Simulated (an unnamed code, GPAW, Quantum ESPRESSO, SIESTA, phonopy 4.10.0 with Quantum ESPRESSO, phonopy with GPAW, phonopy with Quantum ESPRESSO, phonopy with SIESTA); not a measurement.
**CsNbTe3 (Pm-3m): zone-centre modes from displaced atoms**

Wanted: relaxed cell and Γ modes of CsNbTe3 (Pm-3m), from more than one program.

Program: Quantum ESPRESSO 7.5. Level of theory: DFT PBEsol, scalar-relativistic, plane waves, PseudoDojo norm-conserving pseudopotentials (first level). Results are calculated unless marked as measured.

The structure was built from a prototype and need not be the compound's stable phase.

## 1. The structure

Symmetry: Pm-3m, No. 221, cubic system. The conventional cell has a = 5.529 Å, b = 5.529 Å, c = 5.529 Å, α = 90.00°, β = 90.00°, γ = 90.00°. Nearest to Cs lie 12 Te at 3.91 Å. Nearest to Nb lie 6 Te at 2.76 Å. Nearest to Te lie 2 Nb at 2.76 Å and 4 Cs at 3.91 Å. Farther neighbours and most contacts between anions are not listed.

## 2. A first look

A cheap run with smearing and empty bands tells whether the crystal has a gap, which sets the smearing width and the k meshes later on.

This step: DFT PBEsol, scalar-relativistic, plane waves, PAW; PAW set soft_1 (unnamed code).

Contents of input.yaml:

```yaml
crystal:
  lattice:
    - [5.529, 0.0, 0.0]
    - [0.0, 5.529, 0.0]
    - [0.0, 0.0, 5.529]
  atoms:
    - { symbol: Cs, position: [0.0, 0.0, 0.0] }
    - { symbol: Nb, position: [0.5, 0.5, 0.5] }
    - { symbol: Te, position: [0.5, 0.5, 0.0] }
    - { symbol: Te, position: [0.5, 0.0, 0.5] }
    - { symbol: Te, position: [0.0, 0.5, 0.5] }
kpoints:
  mp_grid: { grid: [4, 4, 4] }
hamiltonian:
  xc: pbesol
  pseudopotentials: { kind: paw, paw: { folder: soft_1 }, xc_functional: pbe }
scf:
  occupations: { method: gaussian, width: 0.1 }
output:
  forces: true
  stress: true
  eigenvalues: true
```

Run with:

```sh
> dft run input.yaml --threads 4 --pin off --max-ram 9216MiB --backend cpu --events-out ev --progress --plain --runs-dir out
```

Numbers of over 12 decimals in the logs are rounded to 6 here.

What it wrote:

```text
Engine: dft, aarch64-unknown-linux-gnu
Pseudopotentials: kind: paw
Pseudopotential: Cs, paw, valence charge 9, recommended cutoff 420 eV (normal), soft_1/Cs.paw
Pseudopotential: Nb, paw, valence charge 13, recommended cutoff 420 eV (normal), soft_1/Nb.paw
Pseudopotential: Te, paw, valence charge 16, recommended cutoff 420 eV (normal), soft_1/Te.paw
Functional definition: PBEsol
  exchange = pbesol_x
  correlation = pbesol_c
Crystal: 5 atoms, lattice volume = 169.021 Å³
Basis set: ecut = 420 eV, 3287 PW (Γ), exchange–correlation on 80×80×80 points (8 copies of the dense FFT grid, shifted against one another)
Bands: 42, of which v1, the nominal top of the filled ones, is band 35 counted from 1 (34 counted from 0)
Symmetry: 48 space group operations
Space group: Pm-3m (ITA 221), of the structure as read, at distance tolerance 5.5e-5 Å
k-points: 10 of 64
[...]
--- Forces (eV/Å), atoms counted from 1 ---
  atom   1  Cs    -0.00000000     0.00000000     0.00000000
  atom   2  Nb     0.00000000     0.00000000     0.00000000
  atom   3  Te     0.00000000     0.00000000    -0.00000000
  atom   4  Te     0.00000000    -0.00000000    -0.00000000
  atom   5  Te     0.00000000    -0.00000000     0.00000000
  max |Σ_I F_I| component: 1.10e-28 eV/Å
--- Stress (GPa, compression-positive) ---
       -1.310652      -0.000000       0.000000
       -0.000000      -1.310652       0.000000
        0.000000       0.000000      -1.310652
  P = ⅓ Tr σ = -1.3107 GPa (-13.107 kbar)
--- Band table (eV; the first three rows and the last of 10) ---
  k-point 0: bands = [... 31 lower, 7.4896, 7.5741, 7.5741, 7.5741, 8.5283, 8.5283, 8.5283, 9.0783, ... 3 higher]
  k-point 1: bands = [... 31 lower, 7.0821, 7.1257, 7.5949, 8.0390, 8.0390, 9.1171, 9.1192, 9.1192, ... 3 higher]
  k-point 2: bands = [... 31 lower, 6.3683, 6.8396, 7.6161, 7.9934, 7.9934, 9.1364, 9.6966, 9.6966, ... 3 higher]
  k-point 9: bands = [... 31 lower, 4.9907, 8.9667, 8.9667, 8.9667, 9.6807, 9.6807, 9.6807, 11.8916, ... 3 higher]
[key lines of the parts left out:]
SCF converged after 9 iterations
Free energy (F): -30788.451095 eV
Fermi energy:    8.684007 eV
```

It took 1.8 s on 4 threads of Arm Neoverse V1, shared host; peak memory 0.54 GiB.

Numbers from this step:

* pressure: -1.311 GPa
* volume per atom: 33.80 Å³
* gap on the k-mesh: 0 eV

No gap opens on this mesh, so smearing is kept; the start stands at -1.3 GPa.

## 3. The level's own cell, Quantum ESPRESSO PBEsol

A level has its own equilibrium cell, which is sought here; levels that aren't relaxed below take the first one's cell. Plane waves with PseudoDojo NC potentials: the basis doesn't move with the atoms and converges with the cutoff.

This step: DFT PBEsol, scalar-relativistic, plane waves, PseudoDojo norm-conserving pseudopotentials (Quantum ESPRESSO 7.5).

Contents of relax.py:

```python
import os
import numpy as np
from ase.io import read, write
from ase.calculators.espresso import Espresso, EspressoProfile
from ase.constraints import FixSymmetry
from ase.optimize import BFGS
from ase.filters import FrechetCellFilter

def calculator(label):
    return Espresso(profile=EspressoProfile(command='mpirun -n 4 pw.x -nk 4', pseudo_dir=os.path.abspath('pseudo')), directory=label,
                    pseudopotentials={'Cs': 'Cs.upf', 'Nb': 'Nb.upf', 'Te': 'Te.upf'}, kpts=(6, 6, 6),
                    input_data=dict(ecutwfc=86.0, ecutrho=344.0, occupations='smearing', smearing='fd', degauss=0.00735, conv_thr=1e-10,
                                    mixing_beta=0.7, electron_maxstep=200, tprnfor=True, tstress=True, disk_io='none'))

atoms = read('POSCAR')
atoms.set_constraint(FixSymmetry(atoms, symprec=1e-3))
atoms.calc = calculator('relax')
opt = BFGS(FrechetCellFilter(atoms), trajectory='relax.traj')
if not opt.run(fmax=0.002, steps=80):
    raise RuntimeError('relaxation not converged')
print('cell', atoms.cell.cellpar().round(4), 'volume per atom', round(atoms.get_volume() / len(atoms), 4))
```

Contents of POSCAR:

```
Cs Nb Te
 1.0000000000000000
     5.5289999999999999    0.0000000000000000    0.0000000000000000
     0.0000000000000000    5.5289999999999999    0.0000000000000000
     0.0000000000000000    0.0000000000000000    5.5289999999999999
 Cs  Nb  Te 
   1   1   3
Direct
  0.0000000000000000  0.0000000000000000  0.0000000000000000
  0.5000000000000000  0.5000000000000000  0.5000000000000000
  0.5000000000000000  0.5000000000000000  0.0000000000000000
  0.5000000000000000  0.0000000000000000  0.5000000000000000
  0.0000000000000000  0.5000000000000000  0.5000000000000000
```

Run with:

```sh
> python relax.py
```

What it wrote:

```text
[clock times left out]
Step          Energy          fmax
BFGS:    0   -10877.523508        0.212390
BFGS:    1   -10877.525342        0.194220
BFGS:    2   -10877.534403        0.005469
BFGS:    3   -10877.534418        0.000122
cell [ 5.4909  5.4909  5.4909 90.     90.     90.    ] volume per atom 33.11
```

Step by step:

```
step  energy less that of the first step (eV)  volume (Å³)
   1                                   0.0000       169.02
   2                                  -0.0018       168.71
   3                                  -0.0109       165.46
   4                                  -0.0109       165.55
```

```
conventional cell, symmetrised  before  after  change
                         a (Å)   5.529  5.491  -0.7 %
                         b (Å)   5.529  5.491  -0.7 %
                         c (Å)   5.529  5.491  -0.7 %
              volume (Å³/atom)   33.80  33.11  -2.1 %
```

The relaxed structure:

```cif
data_structure
_symmetry_space_group_name_H-M 'P 1'
_symmetry_Int_Tables_number 1
_cell_length_a 5.4909
_cell_length_b 5.4909
_cell_length_c 5.4909
_cell_angle_alpha 90.000
_cell_angle_beta 90.000
_cell_angle_gamma 90.000
_cell_volume 165.55
loop_
_atom_site_label
_atom_site_type_symbol
_atom_site_fract_x
_atom_site_fract_y
_atom_site_fract_z
_atom_site_occupancy
Cs1 Cs 0.00000 0.00000 0.00000 1
Nb2 Nb 0.50000 0.50000 0.50000 1
Te3 Te 0.50000 0.50000 0.00000 1
Te4 Te 0.50000 0.00000 0.50000 1
Te5 Te 0.00000 0.50000 0.50000 1
```

Worked out from the results:

```
volume per atom : 33.11 Å³
```

The cutoff is raised for this step, since the stress converges more slowly than the forces and a low one would shrink the cell.

## 4. Forces on displaced atoms, Quantum ESPRESSO PBEsol (own cell)

At the zone centre all cells move alike, so single atoms of the unit cell are moved, by 0.02 Å along the few directions that symmetry leaves unlike.

Contents of forces.py:

```python
import os
import numpy as np
from ase.io import read, write
from ase.calculators.espresso import Espresso, EspressoProfile
from glob import glob

def calculator(label):
    return Espresso(profile=EspressoProfile(command='mpirun -n 4 pw.x -nk 4', pseudo_dir=os.path.abspath('pseudo')), directory=label,
                    pseudopotentials={'Cs': 'Cs.upf', 'Nb': 'Nb.upf', 'Te': 'Te.upf'}, kpts=(6, 6, 6),
                    input_data=dict(ecutwfc=74.0, ecutrho=296.0, occupations='smearing', smearing='fd', degauss=0.00735, conv_thr=1e-10,
                                    mixing_beta=0.7, electron_maxstep=200, tprnfor=True, tstress=False, disk_io='none'))

forces = []
for name in sorted(glob('POSCAR-*')):
    atoms = read(name, format='vasp')
    atoms.calc = calculator(name.replace('POSCAR', 'disp'))
    forces.append(atoms.get_forces())
    print(name, 'energy', round(atoms.get_potential_energy(), 6), 'eV  largest force', round(float(abs(forces[-1]).max()), 5), 'eV/A', flush=True)
np.save('forces.npy', np.array(forces))
```

Contents of POSCAR:

```
Cs Nb Te
 1.0000000000000000
     5.4908945000000005    0.0000000000000000    0.0000000000000000
     0.0000000000000000    5.4908945000000005    0.0000000000000000
     0.0000000000000000    0.0000000000000000    5.4908945000000005
 Cs  Nb  Te 
   1   1   3
Direct
  0.0000000000000000  0.0000000000000000  0.0000000000000000
  0.5000000000000000  0.5000000000000000  0.5000000000000000
  0.5000000000000000  0.5000000000000000  0.0000000000000000
  0.5000000000000000  0.0000000000000000  0.5000000000000000
  0.0000000000000000  0.5000000000000000  0.5000000000000000
```

Contents of displace.py:

```python
import phonopy
from phonopy.interface.calculator import read_crystal_structure, write_supercells_with_displacements

cell, info = read_crystal_structure('POSCAR', interface_mode='vasp')
ph = phonopy.Phonopy(cell, supercell_matrix=[1, 1, 1], primitive_matrix='P')
ph.generate_displacements(distance=0.02)
write_supercells_with_displacements('vasp', ph.supercell, ph.supercells_with_displacements)
ph.save('phonopy_disp.yaml')
print(len(ph.supercells_with_displacements), 'displaced supercells of', len(ph.supercell), 'atoms')
```

Run with:

```sh
> python displace.py
> python forces.py
```

What it wrote:

```text
POSCAR-001 energy -10877.527336 eV  largest force 0.02778 eV/A
POSCAR-002 energy -10877.526874 eV  largest force 0.11109 eV/A
POSCAR-003 energy -10877.526501 eV  largest force 0.13637 eV/A
```

Hardware: 4 MPI ranks.

The largest force components lie between 0.028 and 0.14 eV/Å.

## 5. From forces to phonons, Quantum ESPRESSO PBEsol (own cell)

Forces over shifts give the constants, symmetry fills in the rest, and the drift of the forces is removed so that the acoustic modes vanish at Γ.

Contents of phonons.py:

```python
import numpy as np
import phonopy

ph = phonopy.load('phonopy_disp.yaml', produce_fc=False, is_nac=False)
f = np.load('forces.npy')
ph.forces = f - f.mean(axis=1, keepdims=True)
ph.produce_force_constants()
ph.symmetrize_force_constants()
ph.run_qpoints([[0, 0, 0]])
print('THz', np.round(ph.qpoints.frequencies[0], 3))
ph.set_irreps([0, 0, 0], degeneracy_tolerance=0.05)
ph.show_irreps()
```

Run with:

```sh
> python phonons.py
```

What it wrote:

```text
THz [-0.     0.     0.     1.135  1.135  1.135  1.543  1.543  1.543  1.993
  1.993  1.993  5.366  5.366  5.366]

-------------------------------
  Irreducible representations
-------------------------------
q-point: [0. 0. 0.]
Point group: m-3m
Point group at q-point: m-3m

Original rotation matrices:

     1         2         3         4         5         6
 --------  --------  --------  --------  --------  --------
  1  0  0  -1  0  0   0 -1  0   0  1  0  -1  0  0   1  0  0
  0  1  0   0 -1  0   1  0  0  -1  0  0   0 -1  0   0  1  0
  0  0  1   0  0 -1   0  0  1   0  0 -1   0  0  1   0  0 -1

     7         8         9        10        11        12
 --------  --------  --------  --------  --------  --------
  0  1  0   0 -1  0   1  0  0  -1  0  0   0 -1  0   0  1  0
 -1  0  0   1  0  0   0 -1  0   0  1  0  -1  0  0   1  0  0
  0  0  1   0  0 -1   0  0 -1   0  0  1   0  0 -1   0  0  1

    13        14        15        16        17        18
 --------  --------  --------  --------  --------  --------
 -1  0  0   1  0  0   0  1  0   0 -1  0   0  0  1   0  0 -1
  0  1  0   0 -1  0   1  0  0  -1  0  0   1  0  0  -1  0  0
  0  0 -1   0  0  1   0  0 -1   0  0  1   0  1  0   0 -1  0

    19        20        21        22        23        24
 --------  --------  --------  --------  --------  --------
  0  0  1   0  0 -1   0  0  1   0  0 -1   0  0  1   0  0 -1
  0 -1  0   0  1  0  -1  0  0   1  0  0   0  1  0   0 -1  0
  1  0  0  -1  0  0   0 -1  0   0  1  0  -1  0  0   1  0  0

    25        26        27        28        29        30
 --------  --------  --------  --------  --------  --------
  0  0 -1   0  0  1   0  0 -1   0  0  1   0  0 -1   0  0  1
  1  0  0  -1  0  0   0 -1  0   0  1  0  -1  0  0   1  0  0
  0 -1  0   0  1  0  -1  0  0   1  0  0   0  1  0   0 -1  0

    31        32        33        34        35        36
 --------  --------  --------  --------  --------  --------
  0  0 -1   0  0  1   0  1  0   0 -1  0   1  0  0  -1  0  0
[...]
37        38        39        40        41        42
 --------  --------  --------  --------  --------  --------
[...]
43        44        45        46        47        48
 --------  --------  --------  --------  --------  --------
[...]
Transformation matrix:

 1.000  0.000  0.000
 0.000  1.000  0.000
 0.000  0.000  1.000

Rotation matrices after transformation matrix:

     E         i        C4        S4       C4^2       sgh
 --------  --------  --------  --------  --------  --------
[...]
C4        S4       C4^2       sgh       C2        sgd
 --------  --------  --------  --------  --------  --------
[...]
C4^2       sgh       C2        sgd       C3        S6
 --------  --------  --------  --------  --------  --------
[...]
C2        sgd       C3        S6        C4        S4
 --------  --------  --------  --------  --------  --------
[...]
C3        S6        C2        sgd       C3        S6
 --------  --------  --------  --------  --------  --------
[...]
C4        S4        C3        S6        C4        S4
 --------  --------  --------  --------  --------  --------
[...]
0  1  0   0 -1  0   0  0  1   0  0 -1   0  0  1   0  0 -1
  1  0  0  -1  0  0   1  0  0  -1  0  0   0 -1  0   0  1  0

    C3        S6        C2        sgd       C3        S6
 --------  --------  --------  --------  --------  --------
  0 -1  0   0  1  0  -1  0  0   1  0  0   0 -1  0   0  1  0
  0  0  1   0  0 -1   0  0  1   0  0 -1   0  0 -1   0  0  1
 -1  0  0   1  0  0   0  1  0   0 -1  0   1  0  0  -1  0  0

    C2        sgd       C3        S6        C4        S4
 --------  --------  --------  --------  --------  --------
 -1  0  0   1  0  0   0  1  0   0 -1  0   1  0  0  -1  0  0
  0  0 -1   0  0  1   0  0 -1   0  0  1   0  0 -1   0  0  1
  0 -1  0   0  1  0  -1  0  0   1  0  0   0  1  0   0 -1  0

Character table:

  1 (  -0.000): T1u
    ( 3,   0.0) ( 3, 180.0) ( 1,   0.0) ( 1, 180.0) ( 1, 180.0) ( 1,   0.0)
    ( 1,   0.0) ( 1, 180.0) ( 1, 180.0) ( 1,   0.0) ( 1, 180.0) ( 1,   0.0)
    ( 1, 180.0) ( 1,   0.0) ( 1, 180.0) ( 1,   0.0) ( 0,   0.0) ( 0,   0.0)
    ( 1, 180.0) ( 1,   0.0) ( 0,   0.0) ( 0,   0.0) ( 1,   0.0) ( 1, 180.0)
    ( 0,   0.0) ( 0,   0.0) ( 1, 180.0) ( 1,   0.0) ( 0,   0.0) ( 0,   0.0)
    ( 1,   0.0) ( 1, 180.0) ( 0,   0.0) ( 0,   0.0) ( 1,   0.0) ( 1, 180.0)
    ( 0,   0.0) ( 0,   0.0) ( 1, 180.0) ( 1,   0.0) ( 0,   0.0) ( 0,   0.0)
    ( 1, 180.0) ( 1,   0.0) ( 0,   0.0) ( 0,   0.0) ( 1,   0.0) ( 1, 180.0)

  4 (   1.135): T1u
    ( 3,   0.0) ( 3, 180.0) ( 1,   0.0) ( 1, 180.0) ( 1, 180.0) ( 1,   0.0)
    ( 1,   0.0) ( 1, 180.0) ( 1, 180.0) ( 1,   0.0) ( 1, 180.0) ( 1,   0.0)
    ( 1, 180.0) ( 1,   0.0) ( 1, 180.0) ( 1,   0.0) ( 0,   0.0) ( 0,   0.0)
    ( 1, 180.0) ( 1,   0.0) ( 0,   0.0) ( 0,   0.0) ( 1,   0.0) ( 1, 180.0)
    ( 0,   0.0) ( 0,   0.0) ( 1, 180.0) ( 1,   0.0) ( 0,   0.0) ( 0,   0.0)
    ( 1,   0.0) ( 1, 180.0) ( 0,   0.0) ( 0,   0.0) ( 1,   0.0) ( 1, 180.0)
    ( 0,   0.0) ( 0,   0.0) ( 1, 180.0) ( 1,   0.0) ( 0,   0.0) ( 0,   0.0)
    ( 1, 180.0) ( 1,   0.0) ( 0,   0.0) ( 0,   0.0) ( 1,   0.0) ( 1, 180.0)

  7 (   1.543): T2u
[...]
10 (   1.993): T1u
[...]
13 (   5.366): T1u
    ( 3,   0.0) ( 3, 180.0) ( 1,   0.0) ( 1, 180.0) ( 1, 180.0) ( 1,   0.0)
    ( 1,   0.0) ( 1, 180.0) ( 1, 180.0) ( 1,   0.0) ( 1, 180.0) ( 1,   0.0)
    ( 1, 180.0) ( 1,   0.0) ( 1, 180.0) ( 1,   0.0) ( 0,   0.0) ( 0,   0.0)
    ( 1, 180.0) ( 1,   0.0) ( 0,   0.0) ( 0,   0.0) ( 1,   0.0) ( 1, 180.0)
    ( 0,   0.0) ( 0,   0.0) ( 1, 180.0) ( 1,   0.0) ( 0,   0.0) ( 0,   0.0)
    ( 1,   0.0) ( 1, 180.0) ( 0,   0.0) ( 0,   0.0) ( 1,   0.0) ( 1, 180.0)
    ( 0,   0.0) ( 0,   0.0) ( 1, 180.0) ( 1,   0.0) ( 0,   0.0) ( 0,   0.0)
    ( 1, 180.0) ( 1,   0.0) ( 0,   0.0) ( 0,   0.0) ( 1,   0.0) ( 1, 180.0)
```

Worked out from the results:

| Item | Value |
| --- | --- |
| highest optical zone-centre mode (no LO-TO term) | 179.0 cm⁻¹ |
| lowest optical zone-centre mode | 37.86 cm⁻¹ |

No LO-TO term; unit eigenvectors of the mass-weighted matrix. Modes at Γ, with each element's share of the kinetic energy:

```
mode  frequency (cm⁻¹)  symmetry  Cs %  Nb %  Te %
   1               0.0       T1u    22    15    63
   2               0.0       T1u    22    15    63
   3               0.0       T1u    22    15    63
   4              37.9       T1u    21    50    29
   5              37.9       T1u    21    50    29
   6              37.9       T1u    21    50    29
   7              51.5       T2u     0     0   100
   8              51.5       T2u     0     0   100
   9              51.5       T2u     0     0   100
  10              66.5       T1u    58     4    39
  11              66.5       T1u    58     4    39
  12              66.5       T1u    58     4    39
  13             179.0       T1u     0    31    69
  14             179.0       T1u     0    31    69
  15             179.0       T1u     0    31    69
```

Displacements in mode 6 (37.9 cm⁻¹), the largest set to 1:
```
Cs1 -0.04 -0.03 -0.54
Nb2  0.07  0.05  1.00
Te3 -0.02 -0.02  0.47
Te4 -0.02  0.02 -0.32
Te5  0.03 -0.02 -0.32
```

Displacements in mode 7 (51.5 cm⁻¹), the largest set to 1:
```
Cs1  0.00  0.00  0.00
Nb2  0.00  0.00  0.00
Te3 -0.43 -0.04  0.00
Te4  0.43  0.00 -1.00
Te5  0.00  0.04  1.00
```

The lowest optical mode at Γ lies at 38 cm⁻¹.

## 6. The level's own cell, GPAW LDA

A level has its own equilibrium cell, which is sought here; levels that aren't relaxed below take the first one's cell. Plane waves don't move with the atoms and converge with the cutoff; the PAW setups add fixed atomic parts.

This step: DFT LDA, scalar-relativistic, plane waves, GPAW PAW setups (GPAW 26.7.0).

Contents of relax.py:

```python
import os
import numpy as np
from ase.io import read, write
from gpaw import GPAW, PW, FermiDirac
from ase.constraints import FixSymmetry
from ase.optimize import BFGS
from ase.filters import FrechetCellFilter

def calculator(label):
    return GPAW(mode=PW(650), xc='LDA', kpts={'size': (8, 8, 8), 'gamma': True}, occupations=FermiDirac(0.1),
                convergence={'forces': 1e-4, 'density': 1e-7}, maxiter=200, txt=label + '.txt')

atoms = read('POSCAR')
atoms.set_constraint(FixSymmetry(atoms, symprec=1e-3))
atoms.calc = calculator('relax')
opt = BFGS(FrechetCellFilter(atoms), trajectory='relax.traj')
if not opt.run(fmax=0.002, steps=80):
    raise RuntimeError('relaxation not converged')
print('cell', atoms.cell.cellpar().round(4), 'volume per atom', round(atoms.get_volume() / len(atoms), 4))
```

POSCAR is that of step 4.

Run with:

```sh
> mpirun -n 4 gpaw python relax.py
```

What it wrote:

```text
[clock times left out]
Step          Energy          fmax
BFGS:    0      -26.451708        0.384979
BFGS:    1      -26.457739        0.351486
BFGS:    2      -26.486691        0.018086
BFGS:    3      -26.486780        0.000783
cell [ 5.425  5.425  5.425 90.    90.    90.   ] volume per atom 31.9318
cell [ 5.425  5.425  5.425 90.    90.    90.   ] volume per atom 31.9318
cell [ 5.425  5.425  5.425 90.    90.    90.   ] volume per atom 31.9318
cell [ 5.425  5.425  5.425 90.    90.    90.   ] volume per atom 31.9318
```

Step by step:

```
step  energy less that of the first step (eV)  volume (Å³)
   1                                   0.0000       165.55
   2                                  -0.0060       165.00
   3                                  -0.0350       159.39
   4                                  -0.0351       159.66
```

```
conventional cell, symmetrised  before  after  change
                         a (Å)   5.491  5.425  -1.2 %
                         b (Å)   5.491  5.425  -1.2 %
                         c (Å)   5.491  5.425  -1.2 %
              volume (Å³/atom)   33.11  31.93  -3.6 %
```

Final coordinates:

```xyz
5
Lattice="5.4250 0.0000 0.0000 0.0000 5.4250 0.0000 0.0000 0.0000 5.4250" Properties=species:S:1:pos:R:3 pbc="T T T"
Cs    0.0000    0.0000    0.0000
Nb    2.7125    2.7125    2.7125
Te    2.7125    2.7125    0.0000
Te    2.7125    0.0000    2.7125
Te    0.0000    2.7125    2.7125
```

Numbers from this step:

```yaml
volume_per_atom: 31.93 Å³
```

Its volume is 3.6 % below that of the first level. The cutoff is raised for this step, since the stress converges more slowly than the forces and a low one would shrink the cell.

(Part 1 of 3 ends here.)

[Host names and launcher messages were left out of these logs when they were recorded.]

[Logs are printed without paths, hosts, clocks, repeated set-up lines and the standing remarks that a program may print on its own settings, such as how far it seeks lower states.]

[Hosts, paths, dates, database ids (printed as entryN), source tags and the programs' standing remarks are cut or masked in the printed files.]
